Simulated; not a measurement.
## K on Mo(110): change of the work function: A changed input

Plane-wave DFT, PBE, built-in PAW, but for the change named below.

A run with a changed input: it repeats the earlier run at 0.25 ML with basis.xc_grid to 3 and hamiltonian.pseudopotentials to kind: paw, source: dft; its output block differs too.

Contents of input.yaml:

```yaml
crystal:
  lattice:
    - [4.4547727214, -3.15, 0.0]
    - [4.4547727214, 3.15, 0.0]
    - [0.0, 0.0, 28.0247203172]
  atoms:
    - { symbol: Mo, position: [0.0, 0.0, 0.3211450426] }
    - { symbol: Mo, position: [0.25, 0.25, 0.4006243857] }
    - { symbol: Mo, position: [0.0, 0.0, 0.4808970783] }
    - { symbol: Mo, position: [0.25, 0.25, 0.5574777435] }
    - { symbol: Mo, position: [0.0, 0.5, 0.3211450426] }
    - { symbol: Mo, position: [0.25, 0.75, 0.4006243857] }
    - { symbol: Mo, position: [0.0, 0.5, 0.4808970783] }
    - { symbol: Mo, position: [0.25, 0.75, 0.5574777435] }
    - { symbol: Mo, position: [0.5, 0.0, 0.3211450426] }
    - { symbol: Mo, position: [0.75, 0.25, 0.4006243857] }
    - { symbol: Mo, position: [0.5, 0.0, 0.4808970783] }
    - { symbol: Mo, position: [0.75, 0.25, 0.5574777435] }
    - { symbol: Mo, position: [0.5, 0.5, 0.3211450426] }
    - { symbol: Mo, position: [0.75, 0.75, 0.4006243857] }
    - { symbol: Mo, position: [0.5, 0.5, 0.4808970783] }
    - { symbol: Mo, position: [0.75, 0.75, 0.5574777435] }
    - { symbol: K, position: [0.0, 0.0, 0.6788549574] }
kpoints:
  mp_grid: { grid: [6, 6, 1] }
hamiltonian:
  xc: pbe
  pseudopotentials: { kind: paw, source: dft }
scf:
  occupations: { method: fermi_dirac, width: 0.1 }
  convergence: { dr2_threshold: 1.0e-08 }
efield:
  axis: 3
  dipole_correction: true
  ramp_position: 0.97
  ramp_width: 0.06
relax:
  f_tol: 0.02
  max_steps: 60
  constraints: [{ sites: [0, 1, 4, 5, 8, 9, 12, 13] }]
output:
  bader: true
  dos: { projected: true, e_range: [-8, 4] }
  write_potential: true
  write_density: true
  volumetric_format: npy
basis:
  xc_grid: 3
```

On the command line:

```sh
dft run input.yaml --threads 4 --pin off --max-ram 6144MiB --backend cpu --events-out ev --progress --plain --runs-dir out
```

**Question.** What does this run give for the density of states against energy?

An odd count of 233 valence electrons without spin polarisation leaves states at the Fermi level.

Projected DOS per atom over height of the atomic layer and energy from the Fermi level. Layers: Mo4 Mo4 Mo4 Mo4 K from below.

Nothing in the table moves by 0.01 in its unit (for the dipole 0.5 % and 5e-5 e·Å). The run took 50 SCF cycles against 47.

The steps of the relaxation:

| step | energy less that of the first step (eV) | largest force component (eV/Å) |
| --- | --- | --- |
| 1 | 0.0000 | 0.3740 |
| 2 | -0.0269 | 0.3327 |
| 3 | -0.0716 | 0.1057 |
| 4 | -0.0742 | 0.0386 |
| 5 | -0.0747 | 0.0094 |

The run keeps the 4 symmetry operations that it works with, so distortions that break them were not tested.

The atoms that moved most (Å):

| atom | dx | dy | dz | length |
| --- | --- | --- | --- | --- |
| K17 | 0.000 | 0.000 | -0.291 | 0.291 |
| Mo4 | -0.004 | 0.000 | 0.031 | 0.032 |
| Mo16 | 0.004 | 0.000 | 0.031 | 0.032 |
| Mo12 | 0.000 | 0.011 | 0.001 | 0.011 |
| Mo8 | 0.000 | -0.011 | 0.001 | 0.011 |
| Mo15 | 0.000 | 0.000 | -0.009 | 0.009 |
| Mo7 | 0.000 | 0.000 | -0.008 | 0.008 |
| Mo11 | 0.000 | 0.000 | -0.008 | 0.008 |

The relaxed structure:

```xyz
17
Lattice="4.4548 -3.1500 0.0000 4.4548 3.1500 0.0000 0.0000 0.0000 28.0247" Properties=species:S:1:pos:R:3
Mo    0.0000    0.0000    9.0000
Mo    2.2274    0.0000   11.2274
Mo    0.0000    0.0000   13.4700
Mo    2.2232    0.0000   15.6545
Mo    2.2274    1.5750    9.0000
Mo    4.4548    1.5750   11.2274
Mo    2.2274    1.5750   13.4693
Mo    4.4548    1.5639   15.6246
Mo    2.2274   -1.5750    9.0000
Mo    4.4548   -1.5750   11.2274
Mo    2.2274   -1.5750   13.4693
Mo    4.4548   -1.5639   15.6246
Mo    4.4548    0.0000    9.0000
Mo    6.6822    0.0000   11.2274
Mo    4.4548    0.0000   13.4680
Mo    6.6863    0.0000   15.6545
K     0.0000    0.0000   18.7341
```

Numbers from this step:

```
work function, upper face      : 1.650 eV
work function, lower face      : 4.646 eV
dipole along the normal        : 0.4647 e·Å
step between the vacuum levels : -2.996 eV
```

The density of states has structure finer than the step of the table below, so its rows give means over 0.25 eV, whole bins alone (the curve runs from -8 to 1.38 eV). Peaks (eV: height): -3.730: 27.8, -2.920: 28.1, -2.740: 42.1, -2.260: 26.9, -2.140: 27.1, -1.740: 26.7, 0.960: 29.7.

Density of states against energy, zero at the Fermi level; means over each step:

energy (eV), density of states (states/eV a cell) and a bar:
```
    -7.00        0.0 
    -6.75        0.2 
    -6.50        0.9 #
    -6.25        0.9 #
    -6.00        1.0 #
    -5.75        1.1 #
    -5.50        1.9 ##
    -5.25        2.6 ###
    -5.00        8.1 #########
    -4.75       15.4 #################
    -4.50       17.1 ###################
    -4.25       16.2 ##################
    -4.00       18.3 #####################
    -3.75       25.6 #############################
    -3.50       18.5 #####################
    -3.25       20.0 #######################
    -3.00       23.1 ##########################
    -2.75       24.4 ############################
    -2.50       19.8 ######################
    -2.25       22.4 #########################
    -2.00       18.1 #####################
    -1.75       25.1 ############################
    -1.50       23.6 ###########################
    -1.25       19.1 ######################
    -1.00       15.1 #################
    -0.75       12.9 ###############
    -0.50       15.6 ##################
    -0.25       12.1 ##############
     0.00       14.6 #################
     0.25       19.2 ######################
     0.50       20.8 ########################
     0.75       22.3 #########################
     1.00       26.4 ##############################
     1.25       24.2 ###########################
```

Ten even steps from '_' (0.00 states/eV) to '@' (1.81 states/eV), each cell a mean:
```
##%%%%##--
##****##--
##++==##--
++::::++..
**::::**::
**::--**..
@@++==@@..
%%****@@..
%%****##__
########__
++@@@@**__
**##****__
**####**__
--##%%--__
::**##::__
__....____
__________
__________
__________
__________
__________
__________
```
Columns: height of the atomic layer (Å) from 9 to 18.7 (not evenly spaced); rows upwards: energy from the Fermi level (eV) from -7.96 to 1.34.

| quantity | this run | earlier run | difference |
| --- | --- | --- | --- |
| work function, upper face (eV) | 1.650 | 1.650 | -2.8e-4 |
| work function, lower face (eV) | 4.646 | 4.646 | 6.4e-5 |
| dipole along the normal (e·Å) | 0.4647 | 0.4646 | 5.3e-5 |

Wall times in the study that this comes from, which may hold more runs than are used here, all on 4 threads of Arm Neoverse V2, shared host:

| run | level | formula | atoms | k-mesh | cutoff | wall time |
| --- | --- | --- | --- | --- | --- | --- |
| relaxation of atoms | PBE | Mo | 4 | 12×12×1 | 420 eV | 20 s |
| relaxation of atoms and DOS | PBE | KMo16 | 17 | 6×6×1 | 420 eV | 3.6 min |
| SCF | PBE | KMo16 | 17 | 6×6×1 | 420 eV | 52 s |
| SCF | PBE | Mo | 16 | 6×6×1 | 420 eV | 47 s |
| SCF | PBE, spin-polarised | K | 1 | 6×6×1 | 420 eV | 8.6 s |
| relaxation of atoms and DOS (altered settings) | PBE | KMo16 | 17 | 6×6×1 | 500 eV | 5.7 min |
| relaxation of atoms (altered settings) | PBE | Mo | 4 | 4×4×1 | 420 eV | 24 s |

[Logs are printed without paths, hosts, clocks, repeated set-up lines and the standing remarks that a program may print on its own settings, such as how far it seeks lower states.]

[Hosts, paths, dates, database ids (printed as entryN), source tags and the programs' standing remarks are cut or masked in the printed files.]

[Maps of the electrostatic potential energy from the program leave out the sawtooth potential of an applied field or a dipole correction, so their vacuum need not be flat; planar profiles and work functions include it.]
